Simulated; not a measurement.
**Simulated STM of Cu(110)-(1x2)-F, hollow site**

What would an STM show on Cu(110)-(1x2)-F, hollow site at several biases?

Main program and level: unnamed code; plane-wave DFT, PBE, built-in PAW, in the first sound run; inputs show where later runs differ.

This is a report of a sequence of runs, with most program output left out.

## (1) The structure

The cell holds 11 atoms: 10 Cu and 1 F. Cell: a = 7.220 Å, b = 2.553 Å, c = 22.605 Å, α = 90.0°, β = 90.0°, γ = 90.0°. Vacuum lies along c.

## (2) Relaxation

The structure is relaxed first, because levels and dipoles at a surface follow the positions of the outer atoms.

Contents of input.yaml:

```yaml
crystal:
  lattice:
    - [7.22, 0.0, 0.0]
    - [0.0, 2.5526554801, 0.0]
    - [0.0, 0.0, 22.6053109602]
  atoms:
    - { symbol: Cu, position: [0.0, 0.0, 0.3760178312] }
    - { symbol: Cu, position: [0.5, 0.0, 0.3760178312] }
    - { symbol: Cu, position: [0.25, 0.5, 0.4324792416] }
    - { symbol: Cu, position: [0.75, 0.5, 0.4324792416] }
    - { symbol: Cu, position: [0.0, 0.0, 0.488940652] }
    - { symbol: Cu, position: [0.5, 0.0, 0.488940652] }
    - { symbol: Cu, position: [0.25, 0.5, 0.5454020625] }
    - { symbol: Cu, position: [0.75, 0.5, 0.5454020625] }
    - { symbol: Cu, position: [0.0, 0.0, 0.6018634729] }
    - { symbol: Cu, position: [0.5, 0.0, 0.6018634729] }
    - { symbol: F, position: [0.25, 0.5, 0.6239821688] }
kpoints:
  mp_grid: { grid: [4, 11, 1] }
hamiltonian:
  xc: pbe
scf:
  occupations: { method: fermi_dirac, width: 0.1 }
  convergence: { dr2_threshold: 1.0e-08 }
efield:
  axis: 3
  dipole_correction: true
  ramp_position: 0.97
  ramp_width: 0.06
relax:
  f_tol: 0.015
  max_steps: 90
  constraints: [{ sites: [0, 1, 2, 3] }]
output:
  write_potential: true
  write_density: true
  volumetric_format: npy
```

On the command line:

```bash
> dft run input.yaml --threads 4 --pin off --max-ram 6144MiB --backend cpu --events-out ev --progress --plain --runs-dir out
```

Elapsed: 2.6 min, on 4 threads of Arm Neoverse V2, shared host; peak memory 1.5 GiB; 10 min of CPU time.

This run has no spin polarisation although its electron count is odd.

Relaxation path:

```
step  energy less that of the first step (eV)  largest force component (eV/Å)
   1                                   0.0000                          4.0795
   2                                  -0.3116                          2.4599
   3                                  -0.5754                          0.3515
   4                                  -0.6102                          0.2554
   5                                  -0.6232                          0.0291
   6                                  -0.6240                          0.0139
```

Forces are held to the 4 operations that the run works with; a distortion that breaks them can't arise in this run.

The atoms that moved most (Å):

| atom | dx | dy | dz | length |
| --- | --- | --- | --- | --- |
| F11 | 0.000 | 0.000 | 0.379 | 0.379 |
| Cu8 | 0.000 | 0.000 | 0.208 | 0.208 |
| Cu7 | 0.000 | 0.000 | -0.124 | 0.124 |
| Cu10 | -0.088 | 0.000 | 0.036 | 0.095 |
| Cu9 | 0.088 | 0.000 | 0.036 | 0.095 |
| Cu6 | 0.069 | 0.000 | 0.043 | 0.082 |
| Cu5 | -0.069 | 0.000 | 0.043 | 0.082 |

Numbers from this step:

```yaml
energy_at_zero_smearing: -67056.2535 eV
work_function_upper_face: 5.148 eV
work_function_lower_face: 4.391 eV
dipole_along_the_normal: -0.07707 e·Å
step_between_the_vacuum_levels: 0.7567 eV
```

The relaxation took 6 steps and lowered the energy by 0.62 eV; the largest force on the free atoms ends at 0.014 eV/Å.

The work function of the upper face is 5.15 eV.

## (3) Band densities for the images

This step: plane-wave DFT, PBE, built-in PAW; Tersoff-Hamann images.

In the Tersoff-Hamann model the current follows the density of the states between the Fermi level and the bias, at the tip's place. That density is a faint tail, so the mesh is dense, empty bands are added and converged tightly, and narrow windows give the spectrum.

Contents of input.yaml:

```yaml
crystal:
  lattice:
    - [7.22, 0.0, 0.0]
    - [0.0, 2.5526554801, 0.0]
    - [0.0, 0.0, 22.6053109602]
  atoms:
    - { symbol: Cu, position: [0.0, 0.0, 0.3760178312] }
    - { symbol: Cu, position: [0.5, 0.0, 0.3760178312] }
    - { symbol: Cu, position: [0.25, 0.5, 0.4324792416] }
    - { symbol: Cu, position: [0.75, 0.5, 0.4324792416] }
    - { symbol: Cu, position: [-0.00958761, 0.0, 0.4908584267] }
    - { symbol: Cu, position: [0.50958761, 0.0, 0.4908584267] }
    - { symbol: Cu, position: [0.25, 0.5, 0.5399077957] }
    - { symbol: Cu, position: [0.75, 0.5, 0.5545893432] }
    - { symbol: Cu, position: [0.0121592149, 0.0, 0.6034426743] }
    - { symbol: Cu, position: [0.4878407851, 0.0, 0.6034426743] }
    - { symbol: F, position: [0.25, 0.5, 0.64076094] }
kpoints:
  mp_grid: { grid: [8, 24, 1] }
hamiltonian:
  xc: pbe
scf:
  occupations: { method: fermi_dirac, width: 0.05 }
  convergence: { dr2_threshold: 1.0e-09 }
  n_extra_bands: 23
efield:
  axis: 3
  dipole_correction: true
  ramp_position: 0.97
  ramp_width: 0.06
output:
  band_densities:
    - { e_range: [-0.1, 0] }
    - { e_range: [-0.5, 0] }
    - { e_range: [-1.0, 0] }
    - { e_range: [0, 0.1] }
    - { e_range: [0, 0.5] }
    - { e_range: [0, 1.0] }
    - { e_range: [-2.0, -1.8] }
    - { e_range: [-1.8, -1.6] }
    - { e_range: [-1.6, -1.4] }
    - { e_range: [-1.4, -1.2] }
    - { e_range: [-1.2, -1.0] }
    - { e_range: [-1.0, -0.8] }
    - { e_range: [-0.8, -0.6] }
    - { e_range: [-0.6, -0.4] }
    - { e_range: [-0.4, -0.2] }
    - { e_range: [-0.2, 0.0] }
    - { e_range: [0.0, 0.2] }
    - { e_range: [0.2, 0.4] }
    - { e_range: [0.4, 0.6] }
    - { e_range: [0.6, 0.8] }
    - { e_range: [0.8, 1.0] }
    - { e_range: [1.0, 1.2] }
    - { e_range: [1.2, 1.4] }
    - { e_range: [1.4, 1.6] }
    - { e_range: [1.6, 1.8] }
    - { e_range: [1.8, 2.0] }
  band_residual_tolerance: 0.0001
  dos: { projected: true, e_range: [-5, 4] }
  write_potential: true
  write_density: true
  volumetric_format: npy
basis:
  ecutwfc: "600 eV"
```

Run time: 4.7 min. Hardware: 4 threads; peak memory 5.8 GiB; 19 min of CPU time.

Numbers from this step:

```yaml
energy_at_zero_smearing: -67056.2792 eV
work_function_upper_face: 5.145 eV
work_function_lower_face: 4.396 eV
dipole_along_the_normal: -0.07628 e·Å
decay_constant_at_minus_0p1_v: 1.282 Å⁻¹
decay_constant_at_minus_0p5_v: 1.292 Å⁻¹
decay_constant_at_minus_1_v: 1.288 Å⁻¹
decay_constant_at_plus_0p1_v: 1.293 Å⁻¹
decay_constant_at_plus_0p5_v: 1.298 Å⁻¹
decay_constant_at_plus_1_v: 1.195 Å⁻¹
step_between_the_vacuum_levels: 0.7489 eV
```

Tip height over the top atom over a1 and a2. Constant current at the density 2.127e-08 e/Å^3, sample bias +0.1 V.

Ten even steps from '0' (4.40 Å) to '9' (4.55 Å):
```
788999999999988775431000013457
789999999999998775431000013457
789999999999998775431000013457
889999999999998875431000013457
889999999999998875431000013457
889999999999998875431000013457
889999999999998875431000013457
889999999999998876431000013467
889999999999998876431000013467
889999999999998876431000013467
889999999999998876431000013467
889999999999998876431000013467
889999999999998876431000013467
889999999999998876431000013467
889999999999998876431000013467
889999999999998876431000013467
889999999999998875431000013457
889999999999998875431000013457
889999999999998875431000013457
889999999999998875431000013457
789999999999998775431000013457
789999999999998775431000013457
788999999999988775431000013457
788999999999988775431000013457
```
Columns: a1 from 0 to 0.967; rows upwards: a2 from 0 to 0.958.

Tip height over the top atom over a1 and a2. Constant current at the density 7.630e-08 e/Å^3, sample bias +0.5 V.

Ten even steps from '0' (4.458 Å) to '9' (4.525 Å):
```
778888877888887765432100123456
778888888888887765432100123456
788888888888888765432100123456
788888888888888765432100123456
788888888888888765431000013456
788888888888888765431000013456
788899999999888775431000013457
788999999999988775431000013457
788999999999988775431000013457
789999999999998775431000013457
789999999999998775421000012457
889999999999998875421000012457
789999999999998775421000012457
789999999999998775431000013457
788999999999988775431000013457
788999999999988775431000013457
788899999999888775431000013457
788888888888888765431000013456
788888888888888765431000013456
788888888888888765432100123456
788888888888888765432100123456
778888888888887765432100123456
778888877888887765432100123456
778888777788887765432100123456
```
Columns: a1 from 0 to 0.967; rows upwards: a2 from 0 to 0.958.

Tip height over the top atom over a1 and a2. Constant current at the density 1.725e-05 e/Å^3, sample bias +1 V.

Values in Å, 12 rows by 16 columns, each cell a mean:
```
2.95 2.80 2.68 2.61 2.61 2.63 2.73 2.87 3.02 3.12 3.18 3.21 3.22 3.20 3.16 3.08
2.95 2.81 2.69 2.63 2.63 2.65 2.73 2.87 3.02 3.12 3.18 3.21 3.22 3.20 3.15 3.07
2.95 2.81 2.70 2.66 2.66 2.67 2.74 2.88 3.01 3.11 3.18 3.21 3.22 3.20 3.15 3.07
2.95 2.82 2.72 2.69 2.69 2.69 2.75 2.88 3.01 3.11 3.18 3.21 3.22 3.20 3.15 3.07
2.95 2.82 2.73 2.71 2.71 2.71 2.76 2.88 3.01 3.11 3.17 3.21 3.21 3.20 3.15 3.07
2.95 2.82 2.74 2.71 2.71 2.72 2.77 2.88 3.01 3.11 3.17 3.21 3.21 3.19 3.15 3.07
2.95 2.82 2.73 2.71 2.71 2.72 2.76 2.88 3.01 3.11 3.17 3.21 3.21 3.20 3.15 3.07
2.95 2.82 2.72 2.70 2.70 2.70 2.76 2.88 3.01 3.11 3.18 3.21 3.21 3.20 3.15 3.07
2.95 2.81 2.71 2.68 2.67 2.68 2.75 2.88 3.01 3.11 3.18 3.21 3.22 3.20 3.15 3.07
2.95 2.81 2.69 2.65 2.64 2.66 2.74 2.87 3.01 3.12 3.18 3.21 3.22 3.20 3.15 3.07
2.95 2.80 2.68 2.62 2.62 2.64 2.73 2.87 3.02 3.12 3.18 3.21 3.22 3.20 3.16 3.08
2.95 2.80 2.67 2.61 2.60 2.63 2.73 2.87 3.02 3.12 3.18 3.21 3.22 3.20 3.16 3.08
```
Columns: a1 from 0 to 0.967; rows upwards: a2 from 0 to 0.958.

Tip height over the top atom over a1 and a2. Constant current at the density 1.072e-07 e/Å^3, sample bias -0.5 V.

Values in Å, 12 rows by 16 columns, each cell a mean:
```
4.51 4.53 4.54 4.55 4.55 4.55 4.54 4.52 4.50 4.48 4.45 4.43 4.43 4.44 4.46 4.49
4.51 4.53 4.54 4.55 4.55 4.55 4.54 4.52 4.50 4.48 4.45 4.43 4.43 4.44 4.46 4.49
4.51 4.53 4.54 4.55 4.55 4.55 4.54 4.52 4.50 4.48 4.45 4.43 4.43 4.44 4.46 4.49
4.51 4.53 4.54 4.55 4.55 4.55 4.54 4.52 4.50 4.48 4.45 4.43 4.43 4.44 4.46 4.49
4.51 4.53 4.55 4.55 4.56 4.55 4.54 4.52 4.50 4.47 4.45 4.43 4.43 4.44 4.46 4.49
4.51 4.53 4.55 4.55 4.56 4.55 4.54 4.52 4.50 4.47 4.45 4.43 4.43 4.44 4.46 4.49
4.51 4.53 4.55 4.55 4.56 4.55 4.54 4.52 4.50 4.47 4.45 4.43 4.43 4.44 4.46 4.49
4.51 4.53 4.54 4.55 4.56 4.55 4.54 4.52 4.50 4.48 4.45 4.43 4.43 4.44 4.46 4.49
4.51 4.53 4.54 4.55 4.55 4.55 4.54 4.52 4.50 4.48 4.45 4.43 4.43 4.44 4.46 4.49
4.51 4.53 4.54 4.55 4.55 4.55 4.54 4.52 4.50 4.48 4.45 4.43 4.43 4.44 4.46 4.49
4.51 4.53 4.54 4.55 4.55 4.55 4.54 4.52 4.50 4.48 4.45 4.43 4.43 4.44 4.46 4.49
4.51 4.53 4.54 4.55 4.55 4.54 4.53 4.52 4.50 4.48 4.45 4.43 4.43 4.44 4.46 4.49
```
Columns: a1 from 0 to 0.967; rows upwards: a2 from 0 to 0.958.

Density over a1 and a2. Constant height 4.5 Å over the top atom, sample bias +1 V.

Ten even steps from '0' (1.67 × 1e-7 e/Å³) to '9' (8.30 × 1e-7 e/Å³):
```
432100000000123456789999998765
432100000000123456789999998765
432100000000123456789999998765
432100000000123456789999998765
432100000000123456789999998765
432100000000123456789999998765
432100000000123456789999998765
432100000000123456789999998765
432100000000123456789999998765
432110000001123456789999998765
432110000001123456789999998765
432110000001123456789999998765
432110000001123456789999998765
432110000001123456789999998765
432100000000123456789999998765
432100000000123456789999998765
432100000000123456789999998765
432100000000123456789999998765
432100000000123456789999998765
432100000000123456789999998765
432100000000123456789999998765
432100000000123456789999998765
432100000000123456789999998765
432100000000123456789999998765
```
Columns: a1 from 0 to 0.967; rows upwards: a2 from 0 to 0.958.

The local density of states 4 A over the top atom by energy, zero at the Fermi level; values in e/(Å³ eV):

```
energy (eV)  mean over the cell  over F (atom 11)  over Cu (atom 9)
      -1.90              4.0e-7            4.4e-7            4.1e-7
      -1.70              6.6e-7            8.0e-7            6.8e-7
      -1.50              9.2e-7            1.4e-6            9.3e-7
      -1.30              3.8e-7            8.0e-7            3.1e-7
      -1.10              6.5e-7            4.4e-7            6.5e-7
      -0.90              1.3e-6            8.1e-7            1.3e-6
      -0.70              1.1e-6            9.8e-7            1.1e-6
      -0.50              6.8e-7            6.8e-7            7.0e-7
      -0.30              1.0e-6            1.2e-6            1.0e-6
      -0.10              6.5e-7            7.3e-7            6.6e-7
      -0.05              1.0e-6            1.1e-6            1.1e-6
       0.05              7.8e-7            8.8e-7            8.3e-7
       0.10              5.1e-7            5.0e-7            5.3e-7
       0.30              7.9e-7            9.5e-7            8.1e-7
       0.50              1.9e-6            4.4e-7            1.7e-6
       0.70              2.5e-6            6.9e-7            2.4e-6
       0.90              2.3e-6            3.8e-7            2.2e-6
       1.10              6.2e-6            3.5e-6            6.4e-6
       1.30              8.6e-6            5.8e-6            8.8e-6
       1.50              5.1e-6            4.3e-6            5.3e-6
       1.70              1.4e-5            1.3e-5            1.5e-5
       1.90              1.2e-5            1.3e-5            1.2e-5
```

States from -0.5 to 0 eV. The planar mean of the window's density by height over the top atom:

| height over the top atom (Å) | planar mean of the window's density (e/Å³) |
| --- | --- |
| 1.50 | 2.0e-4 |
| 1.75 | 1.1e-4 |
| 2.00 | 6.1e-5 |
| 2.25 | 3.3e-5 |
| 2.50 | 1.8e-5 |
| 2.75 | 9.6e-6 |
| 3.00 | 5.1e-6 |
| 3.25 | 2.7e-6 |
| 3.50 | 1.4e-6 |
| 3.75 | 7.5e-7 |
| 4.00 | 3.9e-7 |
| 4.25 | 2.1e-7 |
| 4.50 | 1.1e-7 |
| 4.75 | 5.6e-8 |
| 5.00 | 2.9e-8 |
| 5.25 | 1.5e-8 |
| 5.50 | 8.0e-9 |
| 5.75 | 4.2e-9 |
| 6.00 | 2.2e-9 |
| 6.25 | 1.2e-9 |
| 6.50 | 6.6e-10 |
| 6.75 | 3.8e-10 |

Projected DOS per atom over height of the atomic layer and energy from the Fermi level. Layers: Cu2 Cu2 Cu2 Cu2 Cu2 F from below.

Ten even steps from '_' (0.04 states/eV) to '@' (7.13 states/eV), each cell a mean:
```
____________
____________
____________
____________
____________
____________
____________
____________
____________
____________
____________
____________
..____..::__
@@++==++@@__
##==++==##__
++--====--__
==++++++==__
--++--++::__
..--::--....
__----::____
__..::..__..
__________..
```
Columns: height of the atomic layer (Å) from 8.5 to 14.5 (not evenly spaced); rows upwards: energy from the Fermi level (eV) from -4.97 to 3.92.

Band density in the ca plane at fractional y = 0.500, with atoms of Cu and F within 0.2 Å of it.

Ten steps, logarithmic in the rise over the least value, from '0' (0.00 × 1e-2 Å⁻³) to '9' (4.51 × 1e-2 Å⁻³), each cell a mean:
```
00112232222222222112222211000000000000000000
00112222222222222222222211000000000000000000
00012222333333222332222110000000000000000000
00011222246633223675322110000000000000000000
00011222258733213896322110000000000000000000
00011222246633222675322110000000000000000000
00012222333333222332222110000000000000000000
00112222222222222222222211000000000000000000
00112232222222222112222211000000000000000000
00112332222222222222222211000000000000000000
00112232222223222222222110000000000000000000
00112223333222222232210111000000000000000000
00011222345422223443103431000000000000000000
00011222358732237863126752100000000000000000
00011222358732237863126752100000000000000000
00011222345422223443102431000000000000000000
00112223333222222232210111000000000000000000
00112232222223222222222110000000000000000000
00112332222222222222222211000000000000000000
```
Columns run along c (16.0 Å, from fractional 0.27 to 0.98 of the cell), rows up along a (7.2 Å). Atoms in or near the plane, at fractional coordinates: Cu at (0.43, 0.25), Cu at (0.43, 0.75), Cu at (0.54, 0.25), Cu at (0.55, 0.75), F at (0.64, 0.25).

Band density in the ca plane at fractional y = 0.500, with atoms of Cu and F within 0.2 Å of it.

Ten steps, logarithmic in the rise over the least value, from '0' (0.00 Å⁻³) to '9' (0.27 Å⁻³), each cell a mean:
```
00112233222222222122222210000000000000000000
00012232222222222222222110000000000000000000
00011222233322222332222110000000000000000000
00011222247632212675222100000000000000000000
00011222259832213896321100000000000000000000
00011222247632212674222100000000000000000000
00011222233322222332222110000000000000000000
00012232222222222222222110000000000000000000
00112232222222222222222210000000000000000000
00112332222222222112222110000000000000000000
00112233222222222222221110000000000000000000
00012233322222222222110110000000000000000000
00011223335422224532103431000000000000000000
00011223368732236852016752000000000000000000
00011223368732236862016752000000000000000000
00011223335422224432103431000000000000000000
00012233322222222222110110000000000000000000
00112233222222222222221110000000000000000000
00112332222222222112222110000000000000000000
```
Columns run along c (16.0 Å, from fractional 0.27 to 0.98 of the cell), rows up along a (7.2 Å). Atoms in or near the plane, at fractional coordinates: Cu at (0.43, 0.25), Cu at (0.43, 0.75), Cu at (0.54, 0.25), Cu at (0.55, 0.75), F at (0.64, 0.25).

Band density in the ca plane at fractional y = 0.500, with atoms of Cu and F within 0.2 Å of it.

Values in Å⁻³, 10 rows by 16 columns, each cell a mean:
```
0.00 0.01 0.02 0.01 0.01 0.01 0.01 0.01 0.01 0.00 0.00 0.00 0.00 0.00 0.00 0.00
0.00 0.01 0.01 0.04 0.03 0.01 0.06 0.02 0.01 0.00 0.00 0.00 0.00 0.00 0.00 0.00
0.00 0.01 0.01 0.16 0.09 0.01 0.30 0.04 0.01 0.00 0.00 0.00 0.00 0.00 0.00 0.00
0.00 0.01 0.01 0.02 0.02 0.01 0.02 0.01 0.01 0.00 0.00 0.00 0.00 0.00 0.00 0.00
0.00 0.01 0.02 0.01 0.01 0.01 0.01 0.01 0.01 0.00 0.00 0.00 0.00 0.00 0.00 0.00
0.00 0.01 0.02 0.01 0.01 0.01 0.01 0.01 0.01 0.00 0.00 0.00 0.00 0.00 0.00 0.00
0.00 0.01 0.01 0.04 0.03 0.02 0.05 0.01 0.04 0.01 0.00 0.00 0.00 0.00 0.00 0.00
0.00 0.00 0.01 0.19 0.11 0.03 0.20 0.01 0.13 0.01 0.00 0.00 0.00 0.00 0.00 0.00
0.00 0.01 0.01 0.02 0.02 0.01 0.02 0.01 0.01 0.00 0.00 0.00 0.00 0.00 0.00 0.00
0.00 0.01 0.02 0.01 0.01 0.01 0.01 0.01 0.01 0.00 0.00 0.00 0.00 0.00 0.00 0.00
```
Columns run along c (16.0 Å, from fractional 0.27 to 0.98 of the cell), rows up along a (7.2 Å). Atoms in or near the plane, at fractional coordinates: Cu at (0.43, 0.25), Cu at (0.43, 0.75), Cu at (0.54, 0.25), Cu at (0.55, 0.75), F at (0.64, 0.25).

By hand: a state at energy E under a flat barrier decays with κ = 0.512 √(barrier in eV) Å⁻¹. For the window at +0.1 V the mean barrier is 5.15 − (+0.05) = 5.10 eV, so κ = 1.16 Å⁻¹ for states at the zone centre; the fit gives 1.29 Å⁻¹. It is larger, as for states with momentum along the surface, which decay faster.

Over the biases and setpoints the corrugation runs from 0.033 to 0.67 Å.

## (4) A changed input

A run with a changed input: it repeats the earlier run that gave the images with kpoints.mp_grid.grid from [8, 24, 1] to [2, 6, 1]; its output block differs too.

input.yaml, the sections that differ from step 3:

```yaml
kpoints:
  mp_grid: { grid: [2, 6, 1] }
output:
  band_densities: [{ e_range: [-0.5, 0] }, { e_range: [0, 0.5] }]
  write_potential: true
  write_density: true
  volumetric_format: npy
# crystal, hamiltonian, scf, efield, basis: as in step 3
```

Wall time 25 s (4 threads); peak memory 2.1 GiB.

| quantity | this run | earlier run | difference |
| --- | --- | --- | --- |
| work function, upper face (eV) | 5.169 | 5.145 | 0.024 |
| work function, lower face (eV) | 4.360 | 4.396 | -0.037 |
| dipole along the normal (e·Å) | -0.08245 | -0.07628 | -0.0062 |
| decay constant at -0.5 V (Å⁻¹) | 1.291 | 1.292 | -1.0e-3 |
| corrugation at -0.5 V, setpoint from 3 Å (Å) | 0.1290 | 0.1321 | -0.0031 |
| decay constant at +0.5 V (Å⁻¹) | 1.312 | 1.298 | 0.014 |
| corrugation at +0.5 V, setpoint from 3 Å (Å) | 0.2800 | 0.07722 | 0.20 |

What moves beyond 0.01 in its unit (for the dipole 0.5 % and 5e-5 e·Å, for corrugations under 0.1 Å a tenth of their size): corrugation at +0.5 V, setpoint from 3 Å (+0.203 Å), dipole along the normal (-0.00617 e·Å), work function, lower face (-0.0366 eV), work function, upper face (+0.024 eV) and decay constant at +0.5 V (+0.0136 Å⁻¹).

The change shows in the results, which are not taken further.

(Continued in part 2 of 2.)

[Logs are printed without paths, hosts, clocks, repeated set-up lines and the standing remarks that a program may print on its own settings, such as how far it seeks lower states.]

[Hosts, paths, dates, database ids (printed as entryN), source tags and the programs' standing remarks are cut or masked in the printed files.]
